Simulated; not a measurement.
# Simulated STM of Au(210), part 2 of 2

Wanted: filled- and empty-state images of Au(210).

Plane-wave DFT, PBE-D3(BJ), built-in PAW (the session's first sound run).

So far, work function, upper face (eV): step 2 (relaxing the slab, PBE D3(BJ)) 5.06; step 3 (images and spectra, PBE D3(BJ)) 5.03; step 4 (another functional: hamiltonian.xc = "lda") 5.44; step 5 (another functional: hamiltonian.xc = "rpbe") 4.86.

## Step 6: A changed input

This step: plane-wave DFT, PBE-D3(BJ), built-in PAW; Tersoff-Hamann images.

A run with a changed input: it repeats the earlier run that gave the images with kpoints.mp_grid.grid from [16, 14, 1] to [4, 4, 1]; its output block differs too.

Contents of input.yaml:

```yaml
crystal:
  lattice:
    - [4.08, 0.0, 0.0]
    - [-2.04, 4.56157867, 0.0]
    - [0.0, 0.0, 25.2108416134]
  atoms:
    - { symbol: Au, position: [0.1, 0.2, 0.3371565349] }
    - { symbol: Au, position: [0.8, 0.6, 0.3733439716] }
    - { symbol: Au, position: [0.5, 0.0, 0.4095314083] }
    - { symbol: Au, position: [0.2034224254, 0.4055942536, 0.4475020841] }
    - { symbol: Au, position: [0.9050074036, 0.8082211591, 0.4850066782] }
    - { symbol: Au, position: [0.6020358164, 0.2017358402, 0.5215636908] }
    - { symbol: Au, position: [0.3015001266, 0.6006314241, 0.556569815] }
    - { symbol: Au, position: [0.0116156481, 0.0184616086, 0.5978700912] }
    - { symbol: Au, position: [0.7060896153, 0.4064991286, 0.6362317129] }
    - { symbol: Au, position: [0.402162786, 0.7989486998, 0.6623925358] }
kpoints:
  mp_grid: { grid: [4, 4, 1] }
hamiltonian:
  xc: pbe
  dispersion: d3bj
scf:
  occupations: { method: fermi_dirac, width: 0.05 }
  convergence: { dr2_threshold: 1.0e-09 }
  n_extra_bands: 22
efield:
  axis: 3
  dipole_correction: true
  ramp_position: 0.97
  ramp_width: 0.06
output:
  band_densities: [{ e_range: [-0.7, 0] }, { e_range: [0, 0.7] }]
  write_potential: true
  write_density: true
  volumetric_format: npy
```

Command:

```sh
$ dft run input.yaml --threads 4 --pin off --max-ram 6144MiB --backend cpu --events-out ev --progress --plain --runs-dir out
```

Elapsed: 9.1 s, on 4 threads of Intel Xeon 6975P-C (Granite Rapids), shared host; peak memory 1.7 GiB.

```tsv
quantity	this run	earlier run	difference
work function, upper face (eV)	5.171	5.033	0.14
work function, lower face (eV)	5.098	4.957	0.14
dipole along the normal (e·Å)	-0.007477	-0.007768	2.9e-4
decay constant at -0.7 V (Å⁻¹)	1.222	1.232	-0.010
corrugation at -0.7 V, setpoint from 3.5 Å (Å)	0.4057	0.4746	-0.069
decay constant at +0.7 V (Å⁻¹)	1.286	1.231	0.056
corrugation at +0.7 V, setpoint from 3.5 Å (Å)	0.8070	0.4441	0.36
```

What moves beyond 0.01 in its unit (for the dipole 0.5 % and 5e-5 e·Å, for corrugations under 0.1 Å a tenth of their size): corrugation at +0.7 V, setpoint from 3.5 Å (+0.363 Å), work function, lower face (+0.141 eV), work function, upper face (+0.138 eV), corrugation at -0.7 V, setpoint from 3.5 Å (-0.0689 Å) and dipole along the normal (+0.00029 e·Å), among others.

The change shows in the results, which are not taken further.

## Step 7: The same run with other settings

This step: plane-wave DFT, PBE-D3(BJ), built-in PAW; Tersoff-Hamann images, but for the change named below.

Another changed input: it repeats the earlier run that gave the images with hamiltonian.xc from pbe to lda and scf.mixing.preconditioner to resta; its output block differs too.

Edit input.yaml of step 6 so:

```diff
@@ -17,5 +17,5 @@
 kpoints:
-  mp_grid: { grid: [4, 4, 1] }
+  mp_grid: { grid: [16, 14, 1] }
 hamiltonian:
-  xc: pbe
+  xc: lda
   dispersion: d3bj
@@ -25,2 +25,3 @@
   n_extra_bands: 22
+  mixing: { preconditioner: resta }
 efield:
```

Run time: 2.3 min. Hardware: 4 threads; peak memory 5.9 GiB; 9.3 min of CPU time.

Numbers from this step:

- energy at zero smearing: -128650.6346 eV
- work function, upper face: 5.441 eV
- work function, lower face: 5.361 eV
- dipole along the normal: -0.008277 e·Å
- decay constant at -0.7 V: 1.283 Å⁻¹
- decay constant at +0.7 V: 1.285 Å⁻¹
- step between the vacuum levels: 0.08048 eV

Tip height over the top atom over a1 and a2. Constant current at the density 2.532e-05 e/Å^3, sample bias -0.7 V.

Ten even steps from '0' (3.25 Å) to '9' (3.70 Å):
```
445556677888889888887776655544
556667788899999999888776665555
666778889999999999988776666556
667788899999999999887776666666
677788899999999988877766655666
667778888999888887766665555556
666777778888777766655555555555
555666666666666555544444444445
444555555555544444333333333344
333333333333333332222222222233
222222222222222222222222222222
111111111111111111111111111111
000000000001111112222221111100
000000000111122222332222211110
000000111222333444444333322111
111112223344455555555444333221
222233344556666666666655443332
333445556677778887777666554443
```
Columns: a1 from 0 to 0.967; rows upwards: a2 from 0 to 0.944.

Tip height over the top atom over a1 and a2. Constant current at the density 1.842e-05 e/Å^3, sample bias +0.7 V.

Ten even steps from '0' (3.27 Å) to '9' (3.69 Å):
```
333455667788899988887765544333
445566778899999999887766544434
455677889999999999887765554444
566778899999999998877665544445
566778899999999988776655544455
666778888999988877766555444455
566777788888877766655544444455
556666777777666655544444444445
455555555555555444443333334444
344444444444443333333333333333
222222222222233333333333333332
111111111112222233333333222222
100000001111222333333333222211
000000001112233344444333322110
000000011223344455554443322110
000011223344555666655544332211
111122344556667777766655433221
222334456677788888777665443322
```
Columns: a1 from 0 to 0.967; rows upwards: a2 from 0 to 0.944.

```tsv
quantity	this run	earlier run	difference
work function, upper face (eV)	5.441	5.033	0.41
work function, lower face (eV)	5.361	4.957	0.40
dipole along the normal (e·Å)	-0.008277	-0.007768	-5.1e-4
decay constant at -0.7 V (Å⁻¹)	1.283	1.232	0.051
corrugation at -0.7 V, setpoint from 3.5 Å (Å)	0.4535	0.4746	-0.021
decay constant at +0.7 V (Å⁻¹)	1.285	1.231	0.055
corrugation at +0.7 V, setpoint from 3.5 Å (Å)	0.4292	0.4441	-0.015
```

What moves beyond 0.01 in its unit (for the dipole 0.5 % and 5e-5 e·Å, for corrugations under 0.1 Å a tenth of their size): work function, upper face (+0.409 eV), work function, lower face (+0.404 eV), dipole along the normal (-0.00051 e·Å), decay constant at +0.7 V (+0.0549 Å⁻¹) and decay constant at -0.7 V (+0.0507 Å⁻¹), among others.

## Step 8: Results

```
work function                                                         : 5.03 eV
filled states, sample bias -0.2 V, setpoint the mean density at 3.5 Å : corrugation 0.50 Å, highest over Au
filled states, sample bias -0.7 V, setpoint the mean density at 3.5 Å : corrugation 0.47 Å, highest over Au
filled states, sample bias -1.5 V, setpoint the mean density at 3.5 Å : corrugation 0.44 Å, highest over Au
empty states, sample bias +0.2 V, setpoint the mean density at 3.5 Å  : corrugation 0.49 Å, highest over Au
empty states, sample bias +0.7 V, setpoint the mean density at 3.5 Å  : corrugation 0.44 Å, highest over Au
empty states, sample bias +1.5 V, setpoint the mean density at 3.5 Å  : corrugation 0.47 Å, highest over Au
```

What this shows: The bright spots lie over Au in the filled states and over Au in the empty states, with corrugations from 0.44 to 0.50 Å. Between 3 and 5 Å the density falls as exp(−2κz) with κ from 1.08 to 1.24 Å⁻¹, so the current drops by a factor of 8.6 to 12 per ångström. On this stepped face the corrugation is mostly the profile of the step. The Tersoff-Hamann model takes an s-wave tip and leaves out forces between tip and sample. The in-plane cell was held at the value typed in, not relaxed. Spin-orbit coupling is left out, which matters for the bands of elements this heavy.

[Logs are printed without paths, hosts, clocks, repeated set-up lines and the standing remarks that a program may print on its own settings, such as how far it seeks lower states.]

[Hosts, paths, dates, database ids (printed as entryN), source tags and the programs' standing remarks are cut or masked in the printed files.]
